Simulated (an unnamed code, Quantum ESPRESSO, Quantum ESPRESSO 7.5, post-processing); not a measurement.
**Thickness dependence of 1T-PdS2**

What does each added layer of 1T-PdS2 bring in screening, and what does it do to the gap?

Calculated with Quantum ESPRESSO 7.5; plane-wave DFT, PBE, GBRV ultrasoft pseudopotentials (geometry by the unnamed code with PAW datasets; geometry under PBE and PBE-D3(BJ)).

Most raw output is cut from this account.

## 1. Starting point

The cell holds 3 atoms: 2 S and 1 Pd. Cell: a = 3.550 Å, b = 3.550 Å, c = 19.178 Å, α = 90.0°, β = 90.0°, γ = 120.0°. It derives from PdS2. Vacuum lies along c.

## 2. Relaxation with the unnamed code, 1 layer

A relaxation in the unnamed code fixes the structure of this slab for the runs on it.

Contents of input.yaml:

```yaml
crystal:
  lattice:
    - [3.55, 0.0, 0.0]
    - [-1.775, 3.0743901834, 0.0]
    - [0.0, 0.0, 19.1782632225]
  atoms:
    - { symbol: S, position: [0.6666666667, 0.3333333333, 0.443210102] }
    - { symbol: Pd, position: [0.0, 0.0, 0.5] }
    - { symbol: S, position: [0.3333333333, 0.6666666667, 0.556789898] }
kpoints:
  mp_grid: { grid: [12, 12, 1] }
hamiltonian:
  xc: pbe
scf:
  occupations: { method: fermi_dirac, width: 0.05 }
  convergence: { dr2_threshold: 1.0e-08 }
efield:
  axis: 3
  dipole_correction: true
  ramp_position: 0.97
  ramp_width: 0.04
relax:
  f_tol: 0.01
  cell: { fix: [c, alpha, beta] }
output:
  write_potential: true
  write_density: true
  volumetric_format: npy
```

Launch:

```console
$ dft run input.yaml --threads 4 --pin off --max-ram 8192MiB --backend cpu --events-out ev --progress --plain --runs-dir out
```

The job ended after 7.9 s (4 threads of Intel Xeon Platinum 8559C (Emerald Rapids), shared host; peak memory 0.65 GiB; 28 s of CPU time).

The steps of the relaxation:

```csv
step,energy less that of the first step (eV),largest force component (eV/Å),pressure (GPa),volume (Å³)
1,0.0000,1.7809,3.08,209.31
2,-0.2629,0.0764,0.22,208.38
3,-0.2638,0.0129,0.05,209.20
4,-0.2639,0.0003,0.00,209.58
5*,-0.2639,0.0003,0.00,209.58
```

Relaxation steps marked * repeat the geometry before them on a plane-wave basis chosen anew for their cell, so energy and pressure can jump there.

```csv
cell as run,before,after,change
a (Å),3.550,3.552,+0.1 %
b (Å),3.550,3.552,+0.1 %
```

The atoms that moved most (Å, along periodic axes as changes of fractional coordinates times the final cell, across vacuum about the mean position):

```csv
atom,dx,dy,dz,length
S3,0.000,0.000,0.152,0.152
S1,0.000,0.000,-0.152,0.152
```

Final coordinates:

```cif
data_structure
_symmetry_space_group_name_H-M 'P 1'
_symmetry_Int_Tables_number 1
_cell_length_a 3.5523
_cell_length_b 3.5523
_cell_length_c 19.1783
_cell_angle_alpha 90.000
_cell_angle_beta 90.000
_cell_angle_gamma 120.000
_cell_volume 209.58
loop_
_atom_site_label
_atom_site_type_symbol
_atom_site_fract_x
_atom_site_fract_y
_atom_site_fract_z
_atom_site_occupancy
S1 S 0.66667 0.33333 0.43530 1
Pd2 Pd 0.00000 0.00000 0.50000 1
S3 S 0.33333 0.66667 0.56470 1
```

Numbers from this step:

* free energy: -8777.5110 eV
* Fermi energy: -1.672 eV
* gap by band count: 1.254 eV
* symmetry operations: 6
* dipole along the normal: 3.20e-5 e·Å
* vacuum level at the upper face over a Fermi level inside the gap: 5.709 eV
* vacuum level at the lower face over a Fermi level inside the gap: 5.710 eV

## 3. Self-consistent run, 1 layer: no field

The zero-field run is the reference. tefield and dipfield are on already, so that all runs share k-points and boundary.

Level of this step: plane-wave DFT, PBE, GBRV ultrasoft pseudopotentials (Quantum ESPRESSO 7.5).

Contents of n1.f0.in:

```
&control
  prefix = 'n1.f0'
  outdir = './out'
  pseudo_dir = './pseudo'
  calculation = 'scf'
  tprnfor = .true.
  tefield = .true.
  dipfield = .true.
/
&system
  ibrav = 0
  nat = 3
  ntyp = 2
  ecutwfc = 40
  ecutrho = 200
  occupations = 'smearing'
  smearing = 'fd'
  degauss = 0.004
  edir = 3
  emaxpos = 0.97
  eopreg = 0.04
  eamp = 0.0
  nbnd = 18
/
&electrons
  conv_thr = 1e-09
  mixing_beta = 0.4
  electron_maxstep = 120
  mixing_mode = 'plain'
/
ATOMIC_SPECIES
  S   32.0600  s_pbe_v1.4.uspp.F.UPF
  Pd  106.4200  pd_pbe_v1.4.uspp.F.UPF
CELL_PARAMETERS angstrom
  3.55228145380575 0.00000000000000 0.00000000000000
  -1.77614072690288 3.07636598038810 0.00000000000000
  0.00000000000000 0.00000000000000 19.17826322250000
ATOMIC_POSITIONS crystal
  S   0.666666666667 0.333333333333 0.435302520130
  Pd  0.000000000000 0.000000000000 0.499999964841
  S   0.333333333333 0.666666666667 0.564697515029
K_POINTS automatic
  12 12 1 0 0 0
```

Launch:

```console
$ OMP_NUM_THREADS=1 mpirun -n 4 pw.x -nk 4 -in n1.f0.in > n1.f0.out
```

Numbers from this step:

- free energy: -3359.6941 eV
- Fermi energy: -1.736 eV
- dipole along the normal: 0 e·Å
- valence top, on the run's zero: -2.382 eV
- conduction bottom, on the run's zero: -1.139 eV
- gap by band count: 1.243 eV

The run needed 13 iterations to bring the estimated error under 1e-09 Ry; the largest force on any atom, held or free, is 0.06 eV/Å.

## 4. Potential by pp.x, 1 layer

The vacuum level is read from the electrostatic potential (plot_num = 11), averaged over planes.

Contents of n1.f0.pot.in:

```
&inputpp
  prefix = 'n1.f0'
  outdir = './out'
  filplot = 'n1.f0.pot.dat'
  plot_num = 11
/
```

Launch:

```console
$ OMP_NUM_THREADS=1 mpirun -n 4 pp.x -in n1.f0.pot.in > n1.f0.pot.out
```

Read from the output:

| Property | Result |
| --- | --- |
| slope of the potential above | 2.72e-5 eV/Å |
| upper vacuum line continued to the top atoms, over the valence top | 6.345 eV |
| slope of the potential below | -2.11e-5 eV/Å |
| lower vacuum line continued to the bottom atoms, over the valence top | 6.345 eV |
| vacuum level at the upper face over the valence top of the mesh | 6.345 eV |
| vacuum level at the lower face over the valence top of the mesh | 6.345 eV |

Electrostatic potential energy of an electron, with the sawtooth; zero at the highest filled level of the SCF mesh. Potential energy, planar mean against z:

```csv
z (Å),"potential energy, planar mean (eV)"
0.0,6.35
0.5,6.35
1.0,6.35
1.5,6.35
2.0,6.35
2.5,6.35
3.0,6.35
3.5,6.35
4.0,6.35
4.5,6.34
5.0,6.34
5.5,6.34
6.0,6.31
6.5,6.21
7.0,5.70
7.5,3.34
8.0,-5.27
8.5,-9.65
9.0,-6.09
9.5,-6.41
10.0,-5.90
10.5,-8.46
11.0,-8.32
11.5,1.23
12.0,5.23
12.5,6.10
13.0,6.29
13.5,6.33
14.0,6.34
14.5,6.34
15.0,6.34
15.5,6.35
16.0,6.35
16.5,6.35
17.0,6.35
17.5,6.35
18.0,6.35
18.5,6.35
19.0,6.35
```

## 5. Self-consistent run, 1 layer: field 0.1 V/Å

eamp is the field in Hartree atomic units (1 a.u. = 51.42 V/Å). With dipfield on, it is the field in the vacuum beside an isolated sheet. The run starts from the density of the one before.

n1.f1.in, as its differences from the input of step 3:

```diff
@@ -1,3 +1,3 @@
 &control
-  prefix = 'n1.f0'
+  prefix = 'n1.f1'
   outdir = './out'
@@ -21,3 +21,3 @@
   eopreg = 0.04
-  eamp = 0.0
+  eamp = 0.00194469
   nbnd = 18
@@ -29,2 +29,3 @@
   mixing_mode = 'plain'
+  startingpot = 'file'
 /
```

Launch:

```console
$ cp -r out/n1.f0.save out/n1.f1.save
$ OMP_NUM_THREADS=1 mpirun -n 4 pw.x -nk 4 -in n1.f1.in > n1.f1.out
```

This step gave:

```
free energy                          : -3359.6954 eV
Fermi energy                         : -1.722 eV
dipole along the normal              : 0.02717 e·Å
valence top, on the run's zero       : -2.368 eV
conduction bottom, on the run's zero : -1.125 eV
```

## 6. Electrostatic potential, 1 layer

Contents of n1.f1.pot.in:

```
&inputpp
  prefix = 'n1.f1'
  outdir = './out'
  filplot = 'n1.f1.pot.dat'
  plot_num = 11
/
```

Launch:

```console
$ OMP_NUM_THREADS=1 mpirun -n 4 pp.x -in n1.f1.pot.in > n1.f1.pot.out
```

Read from the output:

| Item | Value |
| --- | --- |
| slope of the potential above | 0.1000 eV/Å |
| upper vacuum line continued to the top atoms, over the valence top | 6.245 eV |
| slope of the potential below | 0.09997 eV/Å |
| lower vacuum line continued to the bottom atoms, over the valence top | 6.447 eV |

The slope in the vacuum is 0.100 eV/Å for an applied 0.10 V/Å, as it should be.

## 7. Bands along a path, 1 layer: no field

The density is frozen and the levels are solved along a path.

n1.f0.bands.in, as its differences from the input of step 5:

```diff
@@ -1,7 +1,6 @@
 &control
-  prefix = 'n1.f1'
+  prefix = 'n1.f0.bands'
   outdir = './out'
   pseudo_dir = './pseudo'
-  calculation = 'scf'
-  tprnfor = .true.
+  calculation = 'bands'
   tefield = .true.
@@ -21,3 +20,3 @@
   eopreg = 0.04
-  eamp = 0.00194469
+  eamp = 0.0
   nbnd = 18
@@ -25,7 +24,6 @@
 &electrons
-  conv_thr = 1e-09
+  conv_thr = 1e-07
   mixing_beta = 0.4
   electron_maxstep = 120
-  mixing_mode = 'plain'
-  startingpot = 'file'
+  mixing_mode = 'local-TF'
 /
@@ -42,3 +40,7 @@
   S   0.333333333333 0.666666666667 0.564697515029
-K_POINTS automatic
-  12 12 1 0 0 0
+K_POINTS crystal_b
+4
+  0.0000000000 0.0000000000 0.0000000000 12
+  0.5000000000 0.0000000000 0.0000000000 12
+  0.3333333333 0.3333333333 0.0000000000 12
+  0.0000000000 0.0000000000 0.0000000000 1
```

Launch:

```console
$ cp -r out/n1.f0.save out/n1.f0.bands.save
$ cp out/n1.f0.xml out/n1.f0.bands.xml
$ OMP_NUM_THREADS=1 mpirun -n 4 pw.x -nk 4 -in n1.f0.bands.in > n1.f0.bands.out
```

Read from the output:

```
dipole along the normal              : 0 e·Å
valence top, on the run's zero       : -2.382 eV
conduction bottom, on the run's zero : -1.139 eV
```

Band numbers count within the set of bands kept for display. Electronic bands along the path, in eV, zero at the highest filled level of the SCF mesh; v1 is the highest filled band, c1 the lowest empty one:

```csv
point,v4,v3,v2,v1,c1,c2,c3,c4
Γ,-0.91,-0.52,0.00,0.00,2.55,2.55,5.59,5.92
halfway,-1.83,-0.65,-0.39,-0.18,1.24,2.23,6.51,6.79
M,-2.38,-1.70,-1.68,-1.25,2.08,2.35,6.26,7.06
halfway,-2.40,-2.27,-1.13,-0.99,1.73,1.95,7.06,8.07
K,-2.57,-2.04,-1.04,-1.04,1.58,1.58,7.79,9.02
halfway,-1.99,-0.84,-0.76,-0.05,1.61,1.64,6.97,6.98
Γ,-0.91,-0.52,0.00,0.00,2.55,2.55,5.59,5.92
```

Along this path the valence top lies at Γ and the conduction bottom between Γ and M.

## 8. Polarisability from the dipole between 0 and 0.1 V/A, 1 layer

Read from the output:

```
change of slope in the vacuum : 0.10000 eV/Å
polarisability a cell         : 3.912 Å³
sheet polarisability 4πα/A    : 4.499 Å
```

Table of change of the potential energy, second field less first by z:

z (Å), change of the potential energy, second field less first (eV) and a bar from the least value:
```
      0.0     -0.366 #######
      0.5     -0.683 
      1.0     -0.633 #
      1.5     -0.583 ##
      2.0     -0.533 ###
      2.5     -0.483 ####
      3.0     -0.433 ######
      3.5     -0.383 #######
      4.0     -0.333 ########
      4.5     -0.283 #########
      5.0     -0.234 ##########
      5.5     -0.184 ###########
      6.0     -0.136 ############
      6.5     -0.089 #############
      7.0     -0.049 ##############
      7.5     -0.021 ###############
      8.0     -0.007 ###############
      8.5     -0.001 ###############
      9.0      0.000 ###############
      9.5      0.000 ###############
     10.0      0.000 ###############
     10.5      0.000 ###############
     11.0      0.004 ###############
     11.5      0.014 ################
     12.0      0.038 ################
     12.5      0.075 #################
     13.0      0.119 ##################
     13.5      0.168 ###################
     14.0      0.217 ####################
     14.5      0.267 #####################
     15.0      0.317 ######################
     15.5      0.367 #######################
     16.0      0.417 ########################
     16.5      0.467 ##########################
     17.0      0.517 ###########################
     17.5      0.567 ############################
     18.0      0.617 #############################
     18.5      0.667 ##############################
     19.0     -0.043 ##############
```

## 9. Geometry from the unnamed code, 2 layers

Level of this step: plane-wave DFT, PBE-D3(BJ), unnamed-code PAW (unnamed code).

System of this step: 1T-PdS2, 2 layers, AA stacking. The cell holds 6 atoms: 4 S and 2 Pd. Its edges and angles: a = 3.550 Å, b = 3.550 Å, c = 24.657 Å, α = 90.0°, β = 90.0°, γ = 120.0°. It derives from PdS2. Vacuum lies along c.

input.yaml, the sections that differ from step 2:

```yaml
crystal:
  lattice:
    - [3.55, 0.0, 0.0]
    - [-1.775, 3.0743901834, 0.0]
    - [0.0, 0.0, 24.6565264451]
  atoms:
    - { symbol: S, position: [0.6666666667, 0.3333333333, 0.3447363123] }
    - { symbol: Pd, position: [0.0, 0.0, 0.3889084552] }
    - { symbol: S, position: [0.3333333333, 0.6666666667, 0.4330805982] }
    - { symbol: S, position: [0.6666666667, 0.3333333333, 0.5669194018] }
    - { symbol: Pd, position: [0.0, 0.0, 0.6110915448] }
    - { symbol: S, position: [0.3333333333, 0.6666666667, 0.6552636877] }
hamiltonian:
  xc: pbe
  dispersion: d3bj
# kpoints, scf, efield, relax, output: as in step 2
```

Launch:

```console
$ dft run input.yaml --threads 4 --pin off --max-ram 8192MiB --backend cpu --events-out ev --progress --plain --runs-dir out
```

Run time: 23 s. Hardware: 4 threads; peak memory 0.78 GiB.

The steps of the relaxation:

```csv
step,energy less that of the first step (eV),largest force component (eV/Å),pressure (GPa),volume (Å³)
1,0.0000,1.7741,3.87,269.10
2,-0.5296,0.2040,0.11,265.51
3,-0.5847,0.1385,0.02,263.30
4,-0.6258,0.0691,0.06,265.24
5,-0.6204,0.1012,0.05,268.35
6,-0.6291,0.0298,-0.08,268.29
7,-0.6296,0.0050,0.00,267.69
8*,-0.6295,0.0050,0.00,267.69
```

Relaxation steps marked * repeat the geometry before them on a plane-wave basis chosen anew for their cell, so energy and pressure can jump there. Relaxation step 5 was tried and not accepted.

Forces are held to the 6 operations that the run works with; a distortion that breaks them can't arise in this run.

```csv
cell as run,before,after,change
a (Å),3.550,3.541,-0.3 %
b (Å),3.550,3.541,-0.3 %
```

The atoms that moved most (Å, along periodic axes as changes of fractional coordinates times the final cell, across vacuum about the mean position):

```csv
atom,dx,dy,dz,length
S3,0.000,0.000,0.592,0.592
S4,0.000,0.000,-0.592,0.592
Pd5,0.000,0.000,-0.457,0.457
Pd2,0.000,0.000,0.457,0.457
S6,0.000,0.000,-0.290,0.290
S1,0.000,0.000,0.290,0.290
```

The relaxed structure:

```xyz
6
Lattice="3.5407 0.0000 0.0000 -1.7703 3.0663 0.0000 0.0000 0.0000 24.6565" Properties=species:S:1:pos:R:3
S     1.7703    1.0221    8.7897
Pd    0.0000    0.0000   10.0463
S     0.0000    2.0442   11.2706
S     1.7703    1.0221   13.3860
Pd    0.0000    0.0000   14.6102
S     0.0000    2.0442   15.8668
```

Numbers from this step:

```
free energy                     : -17556.9760 eV
energy at zero smearing         : -17556.9700 eV
smearing term TS                : 0.01199 eV
Fermi energy                    : 0.9622 eV
gap by band count               : 0.05876 eV
work function of the upper face : 5.394 eV
work function of the lower face : 5.394 eV
dipole along the normal         : -1.50e-6 e·Å
```

## 10. SCF with pw.x, 2 layers: no field

Level of this step: plane-wave DFT, PBE, GBRV ultrasoft pseudopotentials (Quantum ESPRESSO 7.5).

Contents of n2.f0.in:

```
&control
  prefix = 'n2.f0'
  outdir = './out'
  pseudo_dir = './pseudo'
  calculation = 'scf'
  tprnfor = .true.
  tefield = .true.
  dipfield = .true.
/
&system
  ibrav = 0
  nat = 6
  ntyp = 2
  ecutwfc = 40
  ecutrho = 200
  occupations = 'smearing'
  smearing = 'fd'
  degauss = 0.004
  edir = 3
  emaxpos = 0.97
  eopreg = 0.04
  eamp = 0.0
  nbnd = 32
/
&electrons
  conv_thr = 1e-09
  mixing_beta = 0.4
  electron_maxstep = 120
  mixing_mode = 'plain'
/
ATOMIC_SPECIES
  S   32.0600  s_pbe_v1.4.uspp.F.UPF
  Pd  106.4200  pd_pbe_v1.4.uspp.F.UPF
CELL_PARAMETERS angstrom
  3.54065618638359 -0.00000000000000 0.00000000000000
  -1.77032809319180 3.06629820347472 -0.00000000000000
  0.00000000000000 -0.00000000000000 24.65652644510000
ATOMIC_POSITIONS crystal
  S   0.666666666667 0.333333333333 0.356486113196
  Pd  0.000000000000 -0.000000000000 0.407450179021
  S   0.333333333333 0.666666666667 0.457102779456
  S   0.666666666667 0.333333333333 0.542897277247
  Pd  -0.000000000000 0.000000000000 0.592549764995
  S   0.333333333333 0.666666666667 0.643513886085
K_POINTS automatic
  12 12 1 0 0 0
```

Launch:

```console
$ OMP_NUM_THREADS=1 mpirun -n 4 pw.x -nk 4 -in n2.f0.in > n2.f0.out
```

Numbers from this step:

```
free energy                          : -6719.2863 eV
energy at zero smearing              : -6719.2792 eV
Fermi energy                         : 0.8423 eV
dipole along the normal              : -2.08e-5 e·Å
valence top, on the run's zero       : 0.8562 eV
conduction bottom, on the run's zero : 0.9102 eV
gap by band count                    : 0.05396 eV
```

## 11. Electrostatic potential, 2 layers

Contents of n2.f0.pot.in:

```
&inputpp
  prefix = 'n2.f0'
  outdir = './out'
  filplot = 'n2.f0.pot.dat'
  plot_num = 11
/
```

Launch:

```console
$ OMP_NUM_THREADS=1 mpirun -n 4 pp.x -in n2.f0.pot.in > n2.f0.pot.out
```

Numbers from this step:

```
slope of the potential above                                          : 1.95e-5 eV/Å
upper vacuum line continued to the top atoms, over the valence top    : 5.385 eV
slope of the potential below                                          : -1.37e-5 eV/Å
lower vacuum line continued to the bottom atoms, over the valence top : 5.384 eV
vacuum level at the upper face over the valence top of the mesh       : 5.385 eV
vacuum level at the lower face over the valence top of the mesh       : 5.384 eV
```

## 12. SCF with pw.x, 2 layers: field 0.1 V/Å

n2.f1.in, as its differences from the input of step 10:

```diff
@@ -1,3 +1,3 @@
 &control
-  prefix = 'n2.f0'
+  prefix = 'n2.f1'
   outdir = './out'
@@ -21,3 +21,3 @@
   eopreg = 0.04
-  eamp = 0.0
+  eamp = 0.00194469
   nbnd = 32
@@ -29,2 +29,3 @@
   mixing_mode = 'plain'
+  startingpot = 'file'
 /
```

Launch:

```console
$ cp -r out/n2.f0.save out/n2.f1.save
$ OMP_NUM_THREADS=1 mpirun -n 4 pw.x -nk 4 -in n2.f1.in > n2.f1.out
```

Numbers from this step:

| Quantity | Value |
| --- | --- |
| free energy | -6719.2890 eV |
| energy at zero smearing | -6719.2819 eV |
| Fermi energy | 0.8576 eV |
| dipole along the normal | 0.05392 e·Å |
| valence top, on the run's zero | 0.8715 eV |
| conduction bottom, on the run's zero | 0.9255 eV |
| gap by band count | 0.05395 eV |

## 13. Potential by pp.x, 2 layers

Contents of n2.f1.pot.in:

```
&inputpp
  prefix = 'n2.f1'
  outdir = './out'
  filplot = 'n2.f1.pot.dat'
  plot_num = 11
/
```

Launch:

```console
$ OMP_NUM_THREADS=1 mpirun -n 4 pp.x -in n2.f1.pot.in > n2.f1.pot.out
```

Read from the output:

```
slope of the potential above                                          : 0.1000 eV/Å
upper vacuum line continued to the top atoms, over the valence top    : 5.289 eV
slope of the potential below                                          : 0.09998 eV/Å
lower vacuum line continued to the bottom atoms, over the valence top : 5.481 eV
```

The slope in the vacuum is 0.100 eV/Å for an applied 0.10 V/Å, as it should be.

(Part 1 of 2 ends here.)

[Logs are printed without paths, hosts, clocks, repeated set-up lines and the standing remarks that a program may print on its own settings, such as how far it seeks lower states.]

[Hosts, paths, dates, database ids (printed as entryN), source tags and the programs' standing remarks are cut or masked in the printed files.]

[Maps of the electrostatic potential energy from the unnamed code leave out the sawtooth potential of an applied field or a dipole correction, so their vacuum need not be flat; planar profiles and work functions include it.]
